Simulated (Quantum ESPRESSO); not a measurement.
# Sc2AsP (invented, CuAu-ordered zincblende type): deformation potentials from strained cells

Wanted: volume and shear deformation potentials of Sc2AsP (invented, CuAu-ordered zincblende type), with elastic constants from the same runs. The cell was relaxed beforehand at this level; its volume lies 26.8 % under that of the starting entry.

Method: DFT PBEsol, scalar-relativistic, plane waves, GBRV ultrasoft pseudopotentials, in Quantum ESPRESSO 7.5.

**1. The structure**

The structure is tetragonal, space group P-4m2 (No. 115). The conventional cell has a = 4.219 Å, b = 4.219 Å, c = 5.929 Å, α = 90.00°, β = 90.00°, γ = 90.00°. P has 4 Sc at 2.54 Å nearest. Nearest to As lie 4 Sc at 2.61 Å. Nearest to Sc lie 2 P at 2.54 Å and 2 As at 2.61 Å. Farther neighbours are not listed.

**2. Ground state**

The self-consistent density of the unstrained cell, on which its band runs build.

Input file scf.in:

```
 &control
    calculation='scf',
    prefix='x',
    outdir='./tmp',
    pseudo_dir='./pseudo',
    tprnfor=.true.,
    tstress=.true.,
 /
 &system
    ibrav=0,
    nat=4,
    ntyp=3,
    ecutwfc=40.0,
    ecutrho=240.0,
    occupations='fixed',
    nbnd=18,
 /
 &electrons
    conv_thr=1.0d-12,
    mixing_beta=0.7,
    electron_maxstep=100,
 /
ATOMIC_SPECIES
 P      30.9738  P.upf
 As     74.9216  As.upf
 Sc     44.9559  Sc.upf
CELL_PARAMETERS angstrom
     4.218539363    0.000000000    0.000000000
     0.000000000    4.218539363    0.000000000
     0.000000000    0.000000000    5.928812734
ATOMIC_POSITIONS crystal
 P      0.000000000   0.000000000   0.000000000
 As     0.500000000   0.500000000   0.500000000
 Sc     0.000000000   0.500000000   0.240185600
 Sc     0.500000000   0.000000000   0.759814400
K_POINTS automatic
 6 6 4 0 0 0
```

Started as:

```bash
$ OMP_NUM_THREADS=1 mpirun -n 4 pw.x -nk 4 -in scf.in > scf.out
```

Log:

```text
Program PWSCF v.7.5

     This program is part of the open-source Quantum ESPRESSO suite
     for quantum simulation of materials; please cite
         "P. Giannozzi et al., J. Phys.:Condens. Matter 21 395502 (2009);
         "P. Giannozzi et al., J. Phys.:Condens. Matter 29 465901 (2017);
         "P. Giannozzi et al., J. Chem. Phys. 152 154105 (2020);
     in publications or presentations arising from this work. More details at

     Message from routine setup:
[...]
Total force =     0.000011     Total SCF correction =     0.000000

     Computing stress (Cartesian axis) and pressure

          total   stress  (Ry/bohr**3)                   (kbar)     P=       -0.66
  -0.00000448   0.00000000   0.00000000           -0.66        0.00        0.00
   0.00000000  -0.00000448   0.00000000            0.00       -0.66        0.00
   0.00000000   0.00000000  -0.00000449            0.00        0.00       -0.66

     Writing all to output data dir ./tmp/x.save/ :
     XML data file, charge density, pseudopotentials, collected wavefunctions

   JOB DONE.
[key lines of the parts left out:]
!    total energy              =    -244.20260315 Ry
convergence has been achieved in  19 iterations
```

Wall time 19 s (4 MPI ranks of Arm Neoverse V2, shared host); peak memory 0.11 GiB.

This step gave:

| Quantity | Value |
| --- | --- |
| free energy | -3322.5457 eV |
| energy per atom | -830.6364 eV |
| volume per atom | 26.38 Å³ |
| pressure | -0.066 GPa |
| gap on the ground-state mesh | 1.347 eV |

At this level the gap is 1.35 eV on the k-mesh of the self-consistent run, which can miss the band edges.

**3. Effective masses**

Central differences along 13 directions give the curvature at each extremum. Two step lengths are used, which the caption names.

Input file bands.in:

```
 &control
  verbosity = 'high'
    calculation='bands',
    prefix='x',
    outdir='./tmp',
    pseudo_dir='./pseudo',
 /
 &system
  nbnd = 26
    ibrav=0,
    nat=4,
    ntyp=3,
    ecutwfc=40.0,
    ecutrho=240.0,
    occupations='fixed',
 /
 &electrons
  diago_full_acc = .true.
  diago_thr_init = 1.0d-9
    conv_thr=1.0d-12,
    mixing_beta=0.7,
    electron_maxstep=100,
 /
ATOMIC_SPECIES
 P      30.9738  P.upf
 As     74.9216  As.upf
 Sc     44.9559  Sc.upf
CELL_PARAMETERS angstrom
     4.218539363    0.000000000    0.000000000
     0.000000000    4.218539363    0.000000000
     0.000000000    0.000000000    5.928812734
ATOMIC_POSITIONS crystal
 P      0.000000000   0.000000000   0.000000000
 As     0.500000000   0.500000000   0.500000000
 Sc     0.000000000   0.500000000   0.240185600
 Sc     0.500000000   0.000000000   0.759814400
K_POINTS crystal
 212
  -0.500000000 -0.500000000  0.000000000 1
  -0.473143944 -0.500000000  0.000000000 1
  -0.500000000 -0.473143944  0.000000000 1
  -0.500000000 -0.500000000  0.037743994 1
  -0.481009901 -0.481009901  0.000000000 1
  -0.481009901 -0.518990099  0.000000000 1
  -0.481009901 -0.500000000  0.026689034 1
  -0.481009901 -0.500000000 -0.026689034 1
      [... 204 more points cut here ...]
```

Started as:

```bash
$ OMP_NUM_THREADS=1 mpirun -n 4 pw.x -nk 4 -in bands.in > bands.out
```

Log:

```text
[banner, memory and clock lines left out]
Program PWSCF v.7.5

     Atomic positions and unit cell read from directory:
     ./tmp/x.save/

     Message from routine setup:
     using ibrav=0 with symmetry is DISCOURAGED, use correct ibrav instead

     G-vector sticks info

     bravais-lattice index     =            0
     lattice parameter (alat)  =       7.9719  a.u.
     unit-cell volume          =     712.0140 (a.u.)^3
     number of atoms/cell      =            4
     number of atomic types    =            3
     number of electrons       =        32.00
[...]
k =-0.4731-0.5000 0.0000 (  3064 PWs)   bands (ev):

[...]
k =-0.5000-0.4731 0.0000 (  3064 PWs)   bands (ev):

[...]
k =-0.5000-0.5000 0.0269 (  3048 PWs)   bands (ev):

[...]
8.5640   8.6754

     [... levels at further points cut ...]
          k =-0.4690-0.5310-0.0310 (  3079 PWs)   bands (ev):

[...]
-3.4789  -2.9391   2.6853   2.6912   4.7853   4.8141   4.8340   4.8399
     6.2349   6.4222   7.8918   7.9542   8.2373   8.2766   8.3877   8.5800
     8.5953   8.7216

     XML data file, pseudopotentials, collected wavefunctions
```

Run time: 69 s. Hardware: 4 MPI ranks; peak memory 0.09 GiB; 4.6 min of CPU time.

Numbers from this step:

```yaml
gap: 1.347 eV
least_direct_gap_at_the_extrema: 1.376 eV
```

Principal masses from central differences at 0.008 and 0.03 1/Å; none where several bands meet, where no mass tensor could be fitted or where the gap at the point is too small for a parabola; 0.04 and 0.08 1/Å away from Γ, extrapolated to zero step, since the plane-wave count jumps with k. Band extrema:

```
      band  point    k1    k2  k3  valleys in the zone  degeneracy  E - E_VBM (eV)  direct gap there (eV)  m1 (m_e)  m2 (m_e)  m3 (m_e)  DOS mass of one valley (m_e)  conductivity mass (m_e)  non-parabolicity (1/eV)
conduction      M  -0.5  -0.5   0                    1           1           1.347                  1.376      2.12      2.12      2.85                          2.34                     2.32                        -
conduction      Γ     0     0   0                    1           1           1.446                  1.446      1.79      3.23      3.23                          2.65                     2.55                        -
   valence      Γ     0     0   0                    1           2               0                  1.446         -         -         -                             -                        -                        -
   valence      M  -0.5  -0.5   0                    1           1         -0.0287                  1.376      1.43      1.43      2.59                          1.75                     1.68                        -
```

The refined gap is 1.347 eV, within a few meV of the value on the ground-state mesh.

**4. Ground state of the strained cell: uniform, +1 %**

Uniform scaling of the cell gives the volume potentials and the stiffness against it.

The cell differs from the one that the last finished run ended in (a 4.219 → 4.261 Å, b 4.219 → 4.261 Å, c 5.929 → 5.988 Å).

Input file relax.in:

```
 &control
    calculation='relax',
    prefix='x',
    outdir='./tmp',
    pseudo_dir='./pseudo',
    tprnfor=.true.,
    tstress=.true.,
    forc_conv_thr=1.5d-04,
    etot_conv_thr=1.0d-06,
    nstep=40,
 /
 &system
    ibrav=0,
    nat=4,
    ntyp=3,
    ecutwfc=40.0,
    ecutrho=240.0,
    occupations='fixed',
    nbnd=18,
 /
 &electrons
    conv_thr=1.0d-10,
    mixing_beta=0.7,
    electron_maxstep=100,
 /
 &ions
 /
ATOMIC_SPECIES
 P      30.9738  P.upf
 As     74.9216  As.upf
 Sc     44.9559  Sc.upf
CELL_PARAMETERS angstrom
     4.260724757    0.000000000    0.000000000
     0.000000000    4.260724757    0.000000000
     0.000000000    0.000000000    5.988100861
ATOMIC_POSITIONS crystal
 P      0.000000000   0.000000000   0.000000000
 As     0.500000000   0.500000000   0.500000000
 Sc     0.000000000   0.500000000   0.240185600
 Sc     0.500000000   0.000000000   0.759814400
K_POINTS automatic
 4 4 4 0 0 0
```

Started as:

```bash
$ OMP_NUM_THREADS=1 mpirun -n 4 pw.x -nk 4 -in relax.in > relax.out
```

Log:

```text
[banner, memory and clock lines left out]
Program PWSCF v.7.5

     Message from routine setup:
     using ibrav=0 with symmetry is DISCOURAGED, use correct ibrav instead

     G-vector sticks info

     bravais-lattice index     =            0
     lattice parameter (alat)  =       8.0516  a.u.
     unit-cell volume          =     733.5888 (a.u.)^3
     number of atoms/cell      =            4
     number of atomic types    =            3
     number of electrons       =        32.00
[...]
(criteria: energy <  1.0E-06 Ry, force <  1.5E-04 Ry/Bohr)

     End of BFGS Geometry Optimization

     Final energy             =    -244.2012663322 Ry
Begin final coordinates

ATOMIC_POSITIONS (crystal)
P                0.0000000000        0.0000000000        0.0000000000
As               0.5000000000        0.5000000000        0.5000000000
Sc               0.0000000000        0.5000000000        0.2401856000
Sc               0.5000000000        0.0000000000        0.7598144000
End final coordinates

     XML data file, charge density, pseudopotentials, collected wavefunctions
[key lines of the parts left out:]
!    total energy              =    -244.20126633 Ry
convergence has been achieved in  15 iterations
```

Wall time 12 s (4 MPI ranks); peak memory 0.16 GiB.

No atom moved by 0.005 Å in the relaxation.

A gap read on the k-mesh alone can miss the band edges.

**5. Strained cell: uniform, +1 %**

The levels at the band extrema in this cell.

Input file bands.in:

```
 &control
  verbosity = 'high'
    calculation='bands',
    prefix='x',
    outdir='./tmp',
    pseudo_dir='./pseudo',
 /
 &system
  nbnd = 24
    ibrav=0,
    nat=4,
    ntyp=3,
    ecutwfc=40.0,
    ecutrho=240.0,
    occupations='fixed',
 /
 &electrons
  diago_full_acc = .true.
  diago_thr_init = 1.0d-9
    conv_thr=1.0d-10,
    mixing_beta=0.7,
    electron_maxstep=100,
 /
 ATOMIC_SPECIES
 P      30.9738  P.upf
 As     74.9216  As.upf
 Sc     44.9559  Sc.upf
CELL_PARAMETERS angstrom
     4.260724757    0.000000000    0.000000000
     0.000000000    4.260724757    0.000000000
     0.000000000    0.000000000    5.988100861
ATOMIC_POSITIONS crystal
 P      0.000000000   0.000000000   0.000000000
 As     0.500000000   0.500000000   0.500000000
 Sc     0.000000000   0.500000000   0.240185600
 Sc     0.500000000   0.000000000   0.759814400
K_POINTS crystal
 3
   0.500000000  0.500000000  0.000000000 1
   0.000000000  0.000000000  0.000000000 1
   0.000000000  0.000000000  0.000000000 1
```

Started as:

```bash
$ OMP_NUM_THREADS=1 mpirun -n 4 pw.x -nk 4 -in bands.in > bands.out
```

Log:

```text
[banner, memory and clock lines left out]
Program PWSCF v.7.5

     Atomic positions and unit cell read from directory:
     ./tmp/x.save/

     Message from routine setup:
     using ibrav=0 with symmetry is DISCOURAGED, use correct ibrav instead

     Message from routine divide_et_impera:
     suboptimal parallelization: some nodes have no k-points

     G-vector sticks info

     bravais-lattice index     =            0
     lattice parameter (alat)  =       8.0516  a.u.
     unit-cell volume          =     733.5888 (a.u.)^3
     number of atoms/cell      =            4
[...]
k = 0.5000 0.5000 0.0000 (  3168 PWs)   bands (ev):

   -43.8942 -43.8942 -22.6438 -22.6214 -22.6208 -22.6127 -22.6127 -22.5974
    -3.7194  -3.1810   2.4723   2.4723   4.5628   4.5628   4.5667   4.5748
     5.9802   6.1681   7.5897   7.5897   7.9433   7.9433   7.9706   8.1765

          k = 0.0000 0.0000 0.0000 (  3123 PWs)   bands (ev):

[...]
k = 0.0000 0.0000 0.0000 (  3123 PWs)   bands (ev):

[...]
-4.5094  -3.3858   2.4921   4.0083   4.0083   4.0776   4.6051   4.6051
     6.0766   7.3333   7.3800   7.6183   7.9527   8.1473   8.1473   8.3438

     XML data file, pseudopotentials, collected wavefunctions
```

Elapsed: 2.5 s, on 4 MPI ranks; peak memory 0.16 GiB.

From the highest filled level of the list; bands 1 to 16 are filled. Levels at the listed points:

| k1 | k2 | k3 | band 14 (eV) | band 15 (eV) | band 16 (eV) | band 17 (eV) | band 18 (eV) | band 19 (eV) |
| --- | --- | --- | --- | --- | --- | --- | --- | --- |
| 0.5 | 0.5 | 0 | -0.0424 | -0.0385 | -0.0303 | 1.375 | 1.563 | 2.985 |
| 0 | 0 | 0 | -0.5276 | 0 | 0 | 1.472 | 2.728 | 2.775 |
| 0 | 0 | 0 | -0.5276 | 0 | 0 | 1.472 | 2.728 | 2.775 |

**6. Ground state of the strained cell: uniform, -1 %**

The opposite sign, so that central differences cancel the even orders.

The cell differs from the one that the last finished run ended in (a 4.261 → 4.176 Å, b 4.261 → 4.176 Å, c 5.988 → 5.870 Å).

relax.in, as its differences from that of step 4:

```diff
@@ -32,5 +32,5 @@
 CELL_PARAMETERS angstrom
-     4.260724757    0.000000000    0.000000000
-     0.000000000    4.260724757    0.000000000
-     0.000000000    0.000000000    5.988100861
+     4.176353969    0.000000000    0.000000000
+     0.000000000    4.176353969    0.000000000
+     0.000000000    0.000000000    5.869524607
 ATOMIC_POSITIONS crystal
```

Started as:

```bash
$ OMP_NUM_THREADS=1 mpirun -n 4 pw.x -nk 4 -in relax.in > relax.out
```

Log:

```text
[banner, memory and clock lines left out]
Program PWSCF v.7.5

     Message from routine setup:
     using ibrav=0 with symmetry is DISCOURAGED, use correct ibrav instead

     G-vector sticks info

     bravais-lattice index     =            0
     lattice parameter (alat)  =       7.8922  a.u.
     unit-cell volume          =     690.8665 (a.u.)^3
     number of atoms/cell      =            4
     number of atomic types    =            3
     number of electrons       =        32.00
[...]
(criteria: energy <  1.0E-06 Ry, force <  1.5E-04 Ry/Bohr)

     End of BFGS Geometry Optimization

     Final energy             =    -244.2011594821 Ry
Begin final coordinates

ATOMIC_POSITIONS (crystal)
P                0.0000000000        0.0000000000        0.0000000000
As               0.5000000000        0.5000000000        0.5000000000
Sc               0.0000000000        0.5000000000        0.2401856000
Sc               0.5000000000        0.0000000000        0.7598144000
End final coordinates

     XML data file, charge density, pseudopotentials, collected wavefunctions
[key lines of the parts left out:]
!    total energy              =    -244.20115948 Ry
convergence has been achieved in  14 iterations
```

Elapsed: 9.1 s, on 4 MPI ranks; peak memory 0.16 GiB.

No atom moved by 0.005 Å in the relaxation.

**7. Strained cell: uniform, -1 %**

bands.in, as its differences from that of step 5:

```diff
@@ -28,5 +28,5 @@
 CELL_PARAMETERS angstrom
-     4.260724757    0.000000000    0.000000000
-     0.000000000    4.260724757    0.000000000
-     0.000000000    0.000000000    5.988100861
+     4.176353969    0.000000000    0.000000000
+     0.000000000    4.176353969    0.000000000
+     0.000000000    0.000000000    5.869524607
 ATOMIC_POSITIONS crystal
```

Started as:

```bash
$ OMP_NUM_THREADS=1 mpirun -n 4 pw.x -nk 4 -in bands.in > bands.out
```

Log:

```text
[banner, memory and clock lines left out]
Program PWSCF v.7.5

     Atomic positions and unit cell read from directory:
     ./tmp/x.save/

     Message from routine setup:
     using ibrav=0 with symmetry is DISCOURAGED, use correct ibrav instead

     Message from routine divide_et_impera:
     suboptimal parallelization: some nodes have no k-points

     G-vector sticks info

     bravais-lattice index     =            0
     lattice parameter (alat)  =       7.8922  a.u.
     unit-cell volume          =     690.8665 (a.u.)^3
     number of atoms/cell      =            4
[...]
k = 0.5000 0.5000 0.0000 (  2976 PWs)   bands (ev):

   -43.1342 -43.1342 -21.9136 -21.8927 -21.8826 -21.8749 -21.8749 -21.8607
    -3.2169  -2.6748   2.8751   2.8751   5.1224   5.1224   5.1280   5.1338
     6.4766   6.6676   8.2890   8.2890   8.6627   8.6627   8.6660   8.8993

          k = 0.0000 0.0000 0.0000 (  2943 PWs)   bands (ev):

[...]
k = 0.0000 0.0000 0.0000 (  2943 PWs)   bands (ev):

[...]
-4.1223  -2.8866   2.8935   4.4942   4.4942   4.5592   5.1610   5.1610
     6.5775   7.9776   8.0304   8.3263   8.6728   8.8635   8.8635   9.1552

     XML data file, pseudopotentials, collected wavefunctions
```

Run time: 2.1 s. Hardware: 4 MPI ranks; peak memory 0.16 GiB.

From the highest filled level of the list; bands 1 to 16 are filled. Levels at the listed points:

```csv
k1,k2,k3,band 14 (eV),band 15 (eV),band 16 (eV),band 17 (eV),band 18 (eV),band 19 (eV)
0.5,0.5,0,-0.0386,-0.0329,-0.0271,1.316,1.507,3.128
0,0,0,-0.6018,0,0,1.417,2.817,2.869
0,0,0,-0.6018,0,0,1.417,2.817,2.869
```

**8. Ground state of the strained cell: along x, +1 %**

A stretch along x gives the potentials and stresses for that axis.

The cell differs from the one that the last finished run ended in (a 4.176 → 4.261 Å, b 4.176 → 4.219 Å, c 5.870 → 5.929 Å).

relax.in, as its differences from that of step 6:

```diff
@@ -32,5 +32,5 @@
 CELL_PARAMETERS angstrom
-     4.176353969    0.000000000    0.000000000
-     0.000000000    4.176353969    0.000000000
-     0.000000000    0.000000000    5.869524607
+     4.260724757    0.000000000    0.000000000
+     0.000000000    4.218539363    0.000000000
+     0.000000000    0.000000000    5.928812734
 ATOMIC_POSITIONS crystal
```

Started as:

```bash
$ OMP_NUM_THREADS=1 mpirun -n 4 pw.x -nk 4 -in relax.in > relax.out
```

Log:

```text
[banner, memory and clock lines left out]
Program PWSCF v.7.5

     Message from routine setup:
     using ibrav=0 with symmetry is DISCOURAGED, use correct ibrav instead

     G-vector sticks info

     bravais-lattice index     =            0
     lattice parameter (alat)  =       8.0516  a.u.
     unit-cell volume          =     719.1342 (a.u.)^3
     number of atoms/cell      =            4
     number of atomic types    =            3
     number of electrons       =        32.00
[...]
bfgs converged in   5 scf cycles and   4 bfgs steps
     (criteria: energy <  1.0E-06 Ry, force <  1.5E-04 Ry/Bohr)

     End of BFGS Geometry Optimization

     Final energy             =    -244.2024231097 Ry

     File ./tmp/x.bfgs deleted, as requested
Begin final coordinates

ATOMIC_POSITIONS (crystal)
[...]
Sc               0.0000000000        0.5000000000        0.2412299769
Sc               0.5000000000        0.0000000000        0.7609689299
End final coordinates

     XML data file, charge density, pseudopotentials, collected wavefunctions
[key lines of the parts left out:]
!    total energy              =    -244.20242311 Ry
convergence has been achieved in   7 iterations
```

Elapsed: 46 s, on 4 MPI ranks; peak memory 0.16 GiB.

Step by step:

```csv
step,energy less that of the first step (eV),largest force (eV/Å)
1,0.0000,0.0876
2,-0.0005,0.0645
3,-0.0009,0.0392
4,-0.0011,0.0018
5,-0.0011,0.0007
```

The relaxation ends 0.3 meV an atom lower, with a largest force of 6.9e-4 eV/Å.

[end of part 1 of 2]

[Launcher and loader lines and one remark on files are left out of these logs.]

[Logs are printed without paths, hosts, clocks, repeated set-up lines and the standing remarks that a program may print on its own settings, such as how far it seeks lower states.]

[Hosts, paths, dates, database ids (printed as entryN), source tags and the programs' standing remarks are cut or masked in the printed files.]
